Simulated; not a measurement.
# BaAlCu in the AlB2 type: phonon-mediated transition temperature

Aim: the phonon-mediated transition temperature of BaAlCu in the AlB2 type at ambient pressure, over a range of μ*. The cell shown first is a relaxed one, from steps not shown here.

Program: an electronic-structure code. Level of theory: DFT PBEsol, scalar-relativistic, plane waves, PAW; PAW set soft_1. Results are calculated unless marked as measured.

Most raw output is cut from this account.

The structure was built from a prototype and need not be the compound's stable phase.

## Step 1: The cell after earlier relaxation steps

The structure is hexagonal, space group P-6m2 (No. 187). The conventional cell has a = 4.310 Å, b = 4.310 Å, c = 4.946 Å, α = 90.00°, β = 90.00°, γ = 120.00°. Nearest to Ba lie 6 Cu at 3.51 Å and 6 Al at 3.51 Å. Al has 3 Cu at 2.49 Å and 6 Ba at 3.51 Å nearest. Cu has 3 Al at 2.49 Å and 6 Ba at 3.51 Å nearest. Farther neighbours are not listed.

## Step 2: Resistivity: q 3×3×2, k 6×6×4, scattering 8×8×8

The run that gives the couplings also evaluates McMillan's and Allen and Dynes's formulas and, where asked, the Eliashberg equations, over a range of μ*.

Input file input.yaml:

```yaml
crystal:
  lattice:
    - [4.3104748046, -2.6741e-06, 0.0]
    - [-2.1552350864, 3.7329820202, 0.0]
    - [0.0, 0.0, 4.9457630848]
  atoms:
    - { symbol: Ba, position: [0.0, 0.0, 0.0] }
    - { symbol: Al, position: [0.3333333333, 0.6666666667, 0.5] }
    - { symbol: Cu, position: [0.6666666667, 0.3333333333, 0.5] }
kpoints:
  mp_grid: { grid: [6, 6, 4] }
hamiltonian:
  xc: pbesol
  pseudopotentials: { kind: paw, paw: { folder: soft_1 }, xc_functional: pbe }
scf:
  occupations: { method: methfessel_paxton, width: 0.2 }
output:
  eigenvalues: true
phonons:
  method: dfpt
  qmesh: [3, 3, 2]
  temperatures: { t_max: 1000, t_step: 50 }
  qpath:
    path:
      - [[0.0, 0.0, 0.0], [0.5, 0.0, 0.0], [0.33333333, 0.33333333, 0.0], [0.0, 0.0, 0.0], [0.0, 0.0, 0.5], [0.5, 0.0, 0.5], [0.33333333, 0.33333333, 0.5], [0.0, 0.0, 0.5]]
      - [[0.5, 0.0, 0.5], [0.5, 0.0, 0.0]]
      - [[0.33333333, 0.33333333, 0.5], [0.33333333, 0.33333333, 0.0]]
    npoints: 10
  electrical_resistivity:
    mesh: [8, 8, 8]
    temperatures: [20.0, 50.0, 77.0, 100.0, 150.0, 200.0, 300.0, 400.0, 600.0, 800.0]
  superconductivity: { mesh: [8, 8, 8] }
```

The run is started by

```bash
$ dft run input.yaml --threads 4 --pin off --max-ram 12288MiB --backend cpu --events-out ev --progress --plain --runs-dir out
```

The job ended after 10 min (4 threads of Arm Neoverse V1, shared host; peak memory 5.8 GiB).

This step gave:

```
volume per atom                                                                : 26.53 Å³/atom
metallic on mesh                                                               : yes
gap on the k-mesh                                                              : 0 eV
zero point energy                                                              : 0.06692 eV/cell
share of imaginary modes in the plain interpolation between solved wavevectors : 0
highest frequency, solved or plainly interpolated                              : 250.2 cm⁻¹
Debye temperature (second moment)                                              : 259 K
resistivity at 300 K                                                           : 66.98 μΩ cm, mean of the axes
coupling constant λ                                                            : 0.8049
density of states at the Fermi level                                           : 1.436 states/eV a spin and cell
log mean phonon energy ħω_log                                                  : 7.934 meV
transport coupling constant λ_tr                                               : 0.8751, 0.8751, 0.7814 (xx, yy, zz)
Drude plasma energy                                                            : 4.73, 4.73, 2.892 eV (xx, yy, zz)
resistivity times mean free path                                               : 12.58, 12.58, 19.37 × 10⁻¹⁶ Ω m² (xx, yy, zz)
second-moment phonon energy ħω₂                                                : 12.09 meV
```

Transition temperatures:

```
  μ*  McMillan Tc (K)  Allen–Dynes Tc (K)  isotropic Fermi-surface Tc (K)  isotropic full bandwidth Tc (K)  anisotropic Fermi-surface Tc (K)  anisotropic full bandwidth Tc (K)  anisotropic narrow window Tc (K)
0.08             4.95                5.25                             4.8                             4.83                                 5                               5.02                              5.03
 0.1             4.37                 4.6                            4.11                             4.13                              4.31                               4.32                              4.33
0.12             3.81                3.99                            3.48                              3.5                              3.68                               3.69                              3.69
0.13             3.54                 3.7                            3.19                             3.21                              3.38                                3.4                               3.4
0.14             3.27                3.42                            2.91                             2.93                               3.1                               3.12                              3.12
0.16             2.77                2.88                             2.4                             2.43                              2.59                               2.61                               2.6
 0.2             1.87                1.93                            1.56                              1.6                              1.73                               1.77                              1.75
```

## Step 3: Coupling and resistivity: scattering mesh 18×18×12

The next rung changes the scattering mesh, which samples the Fermi surface.

Changes to input.yaml since step 2:

```diff
@@ -29,4 +29,4 @@
   electrical_resistivity:
-    mesh: [8, 8, 8]
+    mesh: [18, 18, 12]
     temperatures: [20.0, 50.0, 77.0, 100.0, 150.0, 200.0, 300.0, 400.0, 600.0, 800.0]
-  superconductivity: { mesh: [8, 8, 8] }
+  superconductivity: { mesh: [18, 18, 12] }
```

The job ended after 12 min (4 threads; peak memory 5.8 GiB).

Numbers from this step:

```yaml
resistivity_at_300_k: 67.14 μΩ cm, mean of the axes
coupling_constant_lambda: 0.9122
density_of_states_at_the_fermi_level: 1.604 states/eV a spin and cell
log_mean_phonon_energy_omega_log: 7.76 meV
transport_coupling_constant_lambda_tr: 0.9921, 0.9921, 0.9202 (xx, yy, zz)
drude_plasma_energy: 4.44, 4.44, 3.572 eV (xx, yy, zz)
resistivity_times_mean_free_path: 13.81, 13.81, 13.16 × 10⁻¹⁶ Ω m² (xx, yy, zz)
second_moment_phonon_energy_omega: 11.93 meV
```

Transition temperatures:

```
  μ*  McMillan Tc (K)  Allen–Dynes Tc (K)  isotropic Fermi-surface Tc (K)  isotropic full bandwidth Tc (K)  anisotropic Fermi-surface Tc (K)  anisotropic full bandwidth Tc (K)  anisotropic narrow window Tc (K)
0.08                6                6.44                            6.01                             6.02                              6.18                                6.2                               6.2
 0.1              5.4                5.76                            5.25                             5.26                              5.42                               5.44                              5.44
0.12             4.82                5.11                            4.55                             4.56                              4.72                               4.73                              4.73
0.13             4.53                4.79                            4.23                             4.23                              4.39                                4.4                               4.4
0.14             4.26                4.49                            3.91                             3.92                              4.07                               4.08                              4.08
0.16             3.72                 3.9                            3.32                             3.33                              3.48                               3.49                              3.49
 0.2             2.71                2.83                            2.32                             2.33                              2.46                               2.47                              2.47
```

Between step 2 and this run (scattering mesh 18×18×12) the value for the log mean phonon energy ħω_log moves from 7.93 meV to 7.76 meV (-2 %).

## Step 4: Coupling and resistivity: q 3×3×2, k 9×9×6, scattering 12×12×8

The next rung changes the k mesh of the density and its response; the scattering mesh, which samples the Fermi surface.

Changes to input.yaml since step 3:

```diff
@@ -10,3 +10,3 @@
 kpoints:
-  mp_grid: { grid: [6, 6, 4] }
+  mp_grid: { grid: [9, 9, 6] }
 hamiltonian:
@@ -29,4 +29,4 @@
   electrical_resistivity:
-    mesh: [18, 18, 12]
+    mesh: [12, 12, 8]
     temperatures: [20.0, 50.0, 77.0, 100.0, 150.0, 200.0, 300.0, 400.0, 600.0, 800.0]
-  superconductivity: { mesh: [18, 18, 12] }
+  superconductivity: { mesh: [12, 12, 8] }
```

It took 16 min on 4 threads; peak memory 5.8 GiB; 63 min of CPU time.

Numbers from this step:

```yaml
zero_point_energy: 0.06746 eV/cell
highest_frequency_solved_or_plainly_interpolated: 250.5 cm⁻¹
debye_temperature_second_moment: 261 K
resistivity_at_300_k: 77 μΩ cm, mean of the axes
coupling_constant_lambda: 0.8247
density_of_states_at_the_fermi_level: 1.467 states/eV a spin and cell
log_mean_phonon_energy_omega_log: 7.737 meV
transport_coupling_constant_lambda_tr: 0.8806, 0.8806, 0.8181 (xx, yy, zz)
drude_plasma_energy: 4.604, 4.604, 2.593 eV (xx, yy, zz)
resistivity_times_mean_free_path: 12.67, 12.67, 22.49 × 10⁻¹⁶ Ω m² (xx, yy, zz)
second_moment_phonon_energy_omega: 12.05 meV
```

Transition temperatures:

```
  μ*  McMillan Tc (K)  Allen–Dynes Tc (K)  isotropic Fermi-surface Tc (K)  isotropic full bandwidth Tc (K)  anisotropic Fermi-surface Tc (K)  anisotropic full bandwidth Tc (K)  anisotropic narrow window Tc (K)
0.08             5.05                5.36                            4.92                             4.92                              5.08                               5.09                              5.09
 0.1             4.47                4.72                            4.23                             4.22                              4.39                               4.39                              4.39
0.12             3.92                4.12                            3.59                             3.59                              3.75                               3.75                              3.75
0.13             3.65                3.83                             3.3                              3.3                              3.45                               3.45                              3.45
0.14             3.39                3.54                            3.02                             3.02                              3.17                               3.17                              3.17
0.16             2.88                3.01                             2.5                             2.52                              2.64                               2.66                              2.65
 0.2             1.98                2.05                            1.64                             1.68                              1.78                               1.81                              1.79
```

The Eliashberg function α²F has structure finer than the step of the table below, so its rows give means over 1 meV, whole bins alone (the curve runs from 0.121 to 30.9 meV). Peaks (meV: height): α²F 5.9: 0.371, 8.4: 0.364, 9.6: 0.749, 11.3: 0.230, 19.5: 1.05, 27.1: 0.261, 30.7: 0.851; α²F tr 6.2: 0.370, 8.4: 0.419, 9.6: 0.877, 11.3: 0.288, 19.5: 1.50, 27.1: 0.321, 30.7: 0.953.

Table of Eliashberg function α²F by phonon energy; means over each step:

```
phonon energy (meV)      α²F   α²F tr
                  1  0.00683  0.00225
                  2   0.0280   0.0165
                  3   0.0580   0.0450
                  4    0.117   0.0957
                  5    0.223    0.208
                  6    0.362    0.359
                  7    0.258    0.276
                  8    0.224    0.254
                  9    0.276    0.314
                 10    0.383    0.429
                 11    0.151    0.179
                 12   0.0585   0.0827
                 13   0.0228   0.0220
                 14   0.0250   0.0239
                 15   0.0299   0.0297
                 16   0.0440   0.0478
                 17   0.0678   0.0887
                 18  0.00156  0.00217
                 19    0.435    0.627
                 20    0.444    0.561
                 21   0.0688   0.0745
                 22   9.6e-4   1.0e-3
                 23        0        0
                 24        0        0
                 25        0        0
                 26  0.00625  0.00550
                 27    0.176    0.215
                 28    0.140    0.175
                 29   0.0715   0.0811
                 30    0.107    0.103
```

The Eliashberg function α²F has structure finer than the step of the table below, so its rows give means over 2 meV, whole bins alone (the curve runs from 0.121 to 30.9 meV). Peaks (meV: height): α²F 5.9: 0.371, 9.6: 0.749, 19.5: 1.05, 30.7: 0.851; Ba 5.7: 0.293, 8.4: 0.220, 9.6: 0.353, 19.3: 0.114; Al 19.5: 0.974, 27.1: 0.239, 30.7: 0.662; Cu 9.1: 0.177, 9.6: 0.372, 11.3: 0.142, 30.7: 0.183.

The Eliashberg function α²F by phonon energy; means over each step:

```
phonon energy (meV)      α²F       Ba       Al       Cu
                  2   0.0289   0.0188  0.00312  0.00700
                  4    0.121   0.0920   0.0100   0.0187
                  6    0.322    0.253   0.0317   0.0375
                  8    0.226    0.155  0.00971   0.0611
                 10    0.300    0.115   0.0112    0.174
                 12   0.0796   0.0199   0.0102   0.0495
                 14   0.0253  0.00215  0.00348   0.0197
                 16   0.0507  0.00105  0.00432   0.0453
                 18   0.0459  0.00535   0.0273   0.0132
                 20    0.434   0.0373    0.394  0.00233
                 22  0.00881   7.8e-4  0.00789   1.5e-4
                 24        0        0        0        0
                 26   0.0339   6.2e-4   0.0308  0.00244
                 28    0.147  0.00289    0.129   0.0145
```

Anisotropic full-bandwidth solution, weighted at the Fermi level. Gaps:

```
 mu*  T (K)  mean gap (meV)  5 % (meV)  95 % (meV)  mean Z
 0.1    1.1           0.698      0.562       0.787    1.82
 0.1   2.19           0.669      0.539       0.754    1.83
 0.1   3.29           0.545       0.44       0.616    1.83
 0.1   3.95           0.371        0.3        0.42    1.84
0.13  0.863            0.54      0.423       0.619    1.83
0.13   1.73           0.518      0.406       0.592    1.83
0.13   2.59           0.421      0.332       0.481    1.84
0.13   3.11           0.286      0.227       0.327    1.84
0.16  0.665            0.41       0.31       0.474    1.84
0.16   1.33           0.392      0.297       0.454    1.84
0.16      2           0.318      0.242       0.369    1.84
0.16   2.39           0.216      0.165       0.251    1.84
```

Table of dTc/da2F by phonon energy:

```
phonon energy (meV)  dTc/da2F (K/meV)
                  1                 -
                  2              4.10
                  3              4.06
                  4              3.77
                  5              3.47
                  6              3.18
                  7              2.93
                  8              2.71
                  9              2.51
                 10              2.33
                 11              2.17
                 12              2.03
                 13              1.91
                 14              1.79
                 15              1.69
                 16              1.60
                 17              1.51
                 18              1.44
                 19              1.36
                 20              1.30
                 21              1.24
                 22              1.18
                 23              1.13
                 24              1.09
                 25              1.03
                 26             0.995
                 27             0.956
                 28             0.919
                 29             0.885
                 30             0.852
```

The share of the Fermi-level states by lambda of a state:

```
lambda of a state  share of the Fermi-level states
            0.470                           1.0e-4
            0.509                           9.0e-4
            0.548                           0.0022
            0.587                             0.06
            0.626                           0.0509
            0.665                           0.0322
            0.704                           0.0119
            0.742                            0.140
            0.781                           0.0629
            0.820                            0.119
            0.859                            0.149
            0.898                           0.0963
            0.937                            0.223
            0.976                           0.0237
            1.010                           0.0216
            1.050                           0.0038
            1.090                                0
            1.130                                0
            1.170                           0.0024
            1.210                                0
            1.250                                0
            1.290                                0
            1.330                                0
            1.370                                0
```

## Step 5: What came out

| Quantity | Value |
| --- | --- |
| meshes | q 3×3×2, k 9×9×6, scattering 12×12×8 |
| coupling constant λ | 0.825 |
| log mean phonon energy ħω_log | 7.74 meV |
| Allen–Dynes Tc at μ* = 0.1 | 4.72 K |
| Allen–Dynes Tc at μ* = 0.13 | 3.83 K |
| anisotropic Eliashberg Tc at μ* = 0.1 | 4.39 K |
| anisotropic Eliashberg Tc at μ* = 0.13 | 3.45 K |

In words: In the last run (PBEsol, q 3×3×2, k 9×9×6, scattering 12×12×8), with λ = 0.82 and ħω_log = 7.74 meV, Tc at μ* = 0.13 is 3.6 K by McMillan's formula, 3.8 K by Allen and Dynes's and 3.5 K by the anisotropic Eliashberg equations. Raising μ* from 0.10 to 0.16 lowers the Allen–Dynes value from 4.7 to 3.0 K. The mean gap at a quarter of Tc gives 2Δ/k_B Tc = 3.63, against 3.53 in weak-coupling theory. The gap spreads from 0.42 to 0.62 meV over nine tenths of the Fermi surface. By the run's own test λ is not converged in the fine mesh: it moves by 5 % between the two finest. The run's transport test calls it not converged in the mesh; ρ(300 K) moves by 110 % in the component that moves most. In 3 of the runs shown, the last among them, the self-energy step met imaginary modes and the program fell back to plain Fourier phonons, a sign of a lattice near an instability that the q mesh may not hold. Over the runs, λ takes the values 0.805, 0.912 and 0.825, in the order shown. The structure is a hand-built model. The compound is a prototype filled by a generator; whether it can be made, and whether it orders so, was not tested. μ* is a typed number, phonons are harmonic, and spin fluctuations are left out; at μ* = 0.13 McMillan's formula turns 1 % in λ into about 2.3 % in Tc.

[Logs are printed without paths, hosts, clocks, repeated set-up lines and the standing remarks that a program may print on its own settings, such as how far it seeks lower states.]

[Hosts, paths, dates, database ids (printed as entryN), source tags and the programs' standing remarks are cut or masked in the printed files.]
